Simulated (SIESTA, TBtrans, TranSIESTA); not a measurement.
# Current at 0.5 V through a silver chain with one stretched bond, from its zero-bias transmission

## Problem

A monatomic silver chain has one bond drawn out by 3.2 Å, so that electrons must tunnel between its two halves. Each half serves as a metallic lead. A transmission curve computed at zero bias could supply the whole current–voltage curve, sparing a new self-consistent calculation at every voltage, provided that the curve hardly changes when the bias is applied. This is tested here at 0.5 V.

The transmission T is counted per spin, and energies are measured from the Fermi level E_F.

| quantity | symbol | value | unit | origin |
| --- | --- | --- | --- | --- |
| bias | V | 0.5 | V | chosen condition |
| electronic temperature of the leads | Θ | 300 | K | computed [1] |
| zero-bias transmission at -0.250 eV from the Fermi level | T_0 | 0.009394 | – | computed [1] |
| zero-bias transmission at -0.125 eV from the Fermi level | T_1 | 0.009775 | – | computed [1] |
| zero-bias transmission at +0.000 eV from the Fermi level | T_2 | 0.009959 | – | computed [1] |
| zero-bias transmission at +0.125 eV from the Fermi level | T_3 | 0.01003 | – | computed [1] |
| zero-bias transmission at +0.250 eV from the Fermi level | T_4 | 0.01005 | – | computed [1] |
| level of the transmission function | level | PBEsol, DZP atomic-orbital basis | – | computed [1] |

[1] Computed: TBtrans 5.4.2, PBEsol, numerical atomic orbitals (DZP), PseudoDojo norm-conserving files converted to PSML; open system by non-equilibrium Green functions.

Constants: G_0 = 7.7481×10⁻⁵ S.

1. Derive the current for a transmission that stays rigid under bias, with its first non-linear term. Can such a model rectify?
2. Find the linear-response current, the current integrated over the bias window, and the power dissipated.
3. Compare both currents with the one obtained when the potential is solved under bias, and find what the rigid curve misses.

## Solution

### From Landauer's formula to a window average

For coherent, elastic transport the current is

I = (2e/h) ∫ T(E, V) [f_L(E) − f_R(E)] dE

where the 2 counts spin. The bias is split evenly, μ_L = +eV/2 and μ_R = −eV/2. Two approximations follow. The transmission is held rigid, T(E, V) → T(E, 0), written T(E) below. The Fermi functions are replaced by steps, since the thermal energy at 300 K, roughly 0.03 eV, is small beside the window of 0.5 eV. Then f_L − f_R is 1 inside the window and 0 outside:

I = (2e/h) ∫ T(E) dE, from −eV/2 to +eV/2

With G₀ = 2e²/h and T̄ the mean transmission in the window, this is

I = G₀ T̄ V

Expanding T(E) = T(0) + T′E + ½T″E², the linear term integrates to zero and the quadratic one gives

½T″ · (2/3)(eV/2)³ = T″(eV)³/24

so that, with T″ per eV² and V in volts,

I = G₀ [T(0)V + T″V³/24]

Reversing V exchanges the limits of the integral and changes only its sign. Hence I(−V) = −I(V), and the rigid model can't rectify.

### What the leads can supply

The window covers a different part of each lead's band: the range from −eV to 0 in the lead with the higher level, and from 0 to eV in the other.

open channels per spin of a lead; under bias the window reaches from −eV to 0 in the lead with the higher level and from 0 to eV in the other (computed: TBtrans 5.4.2, PBEsol, numerical atomic orbitals (DZP), PseudoDojo norm-conserving files converted to PSML; open system by non-equilibrium Green functions):

| E − μ of the lead (eV) | channels |
| --- | --- |
| −0.500 | 0.999 |
| −0.250 | 1.00 |
| 0 | 1.00 |
| 0.250 | 1.00 |
| 0.500 | 1.00 |

One channel is open throughout. No band edge cuts into the window, and the small transmission is due to the gap.

### Linear response

I_lin = G₀ T₂ V

I_lin = 7.7481×10⁻⁵ S × 0.009959 × 0.5 V × 10⁶ µA/A = 0.386 µA

### The integral over the window

Through three points a distance d apart, with values a, b, c, runs a parabola whose integral is

2db + d(a + c − 2b)/3 = d(a + 4b + c)/3

Two such pieces with d = eV/4 cover the window. Adding them and dividing by eV gives Simpson's rule for the mean:

T̄ = (T₀ + 4T₁ + 2T₂ + 4T₃ + T₄)/12

The sum is built up in steps:

T₀ + 4T₁ = 0.009394 + 4 × 0.009775 = 0.04849

0.04849 + 2T₂ = 0.04849 + 2 × 0.009959 = 0.06841

T̄ = (0.06841 + 4 × 0.01003 + 0.01005)/12 = 0.009882

The current is

I_rigid = 7.7481×10⁻⁵ S × 0.009882 × 0.5 V × 10⁶ µA/A = 0.383 µA

and the non-linearity is

I_rigid/I_lin = T̄/T₂ = 0.009882/0.009959 = 0.992

The sign agrees with the expansion: the mean of T₁ and T₃ lies below T₂, so T″ is negative.

### Where the heat goes

P = I_rigid V = 0.383 µA × 0.5 V = 0.192 µW

Elastic electrons lose no energy in the gap. They give it up in the leads.

### The potential solved under bias

The reference is a calculation, not a measurement. It uses non-equilibrium Green functions at the same PBEsol level and with the same orbital basis, but with density and potential self-consistent at 0.5 V.

| quantity | this estimate | held against | unit | estimate less reference |
| --- | --- | --- | --- | --- |
| current, rigid transmission | 0.383 | 0.370 (a) | µA | +0.013 (+3.5 %) |
| current, linear response | 0.386 | 0.370 (a) | µA | +0.016 (+4.3 %) |
| five-point rule against the fine integral of the same rigid transmission with Fermi functions | 0.383 | 0.382 (a) | µA | +0.0010 (+0.3 %) |

(a) Full calculation, as in [1].

The rigid current is 3.5 % too high, and the linear one 4.3 %. Integrating the curve therefore removes only a small part of the linear error. The last row shows that Simpson's rule and the sharp Fermi steps together cost just 0.3 %, so nearly all of the miss comes from holding T rigid.

transmission in the bias window at zero bias and in the run under bias (belongs to the reference; energies from the mean of the two chemical potentials) (computed: TBtrans 5.4.2, PBEsol, numerical atomic orbitals (DZP), PseudoDojo norm-conserving files converted to PSML; open system by non-equilibrium Green functions):

| E (eV) | T, zero bias | T, under bias |
| --- | --- | --- |
| −0.250 | 0.00939 | 0.00873 |
| −0.125 | 0.00978 | 0.00928 |
| 0 | 0.00996 | 0.00966 |
| 0.125 | 0.0100 | 0.00990 |
| 0.250 | 0.0100 | 0.0100 |

Under bias the transmission falls by about 7 % at the lower edge of the window and 3 % at the centre, and is unchanged to the printed figures at the upper edge. The rigid estimate is close because the changes are small, not because they cancel.

### Two lead spectra sliding apart

A steady channel count doesn't imply a steady density of states at the chain ends, and tunnelling depends on that density. For a weak coupling τ between end states of densities ρ_L and ρ_R per spin, the golden rule gives a rate (2π/ħ)τ²ρ_Lρ_R per unit energy. Comparison with Landauer's formula yields

T = 4π² τ² ρ_L ρ_R

At zero bias the two densities are equal. Under bias, if most of the voltage falls across the gap, each density moves with its own lead. At the centre of the window one lead is then sampled eV/2 below its Fermi level and the other eV/2 above. If τ varies exponentially with energy, its variation drops out of the product, and

T(0, V) ≈ √[T(−eV/2, 0) · T(+eV/2, 0)] = √(T₀T₄)

T₀ lies about 6 % below T₂, and T₄ about 1 % above it. The square root halves the net loss, leaving a drop of between 2 and 3 %. The run under bias shows 3 %, so this argument accounts for most of the change at the centre.

The tilt of the barrier acts the other way. The tunnelling exponent contains the square root of the barrier height, and a linear tilt lowers the average of that root, which raises T. It can't be the main cause of a fall.

## What the small miss says about this silver junction

At 0.5 V the rigid curve is good to a few per cent because the silver chain offers one steady channel and a smooth transmission, with no sharp resonance in the window. A resonance tied to one lead would move with that lead's potential, and the rigid curve could then fail badly.

The remaining error comes from the change of the transmission under bias. At the centre of the window, the estimate from the two end densities sliding apart has the right sign and nearly the right size.

The agreement tests the rigid approximation, not the absolute current of a real contact. The geometry is unrelaxed, and tunnelling decays as exp(−2κd) with gap width d. With κ roughly 1 Å⁻¹ for a metal–vacuum barrier, a tenth of an ångström changes the current by roughly a fifth, far more than the error found here.

Measured cost of this study's runs, whether or not they are used above (PBEsol, Ag, k-mesh 1×1×2, basis DZP, transverse mesh 1×1), all on 4 MPI ranks of Arm Neoverse V1, shared host:

| program | run | atoms | runs | wall time |
| --- | --- | --- | --- | --- |
| SIESTA | SCF | 3 | 5 | 3.8 to 4 s each |
| TranSIESTA | SCF | 10 | 14 | 9.8 to 17 s each |
| TBtrans | transmission | 10 | 2 | 1.5 s each |

Each time is that of one step. Some steps read the files of earlier runs, which need not all be listed here.
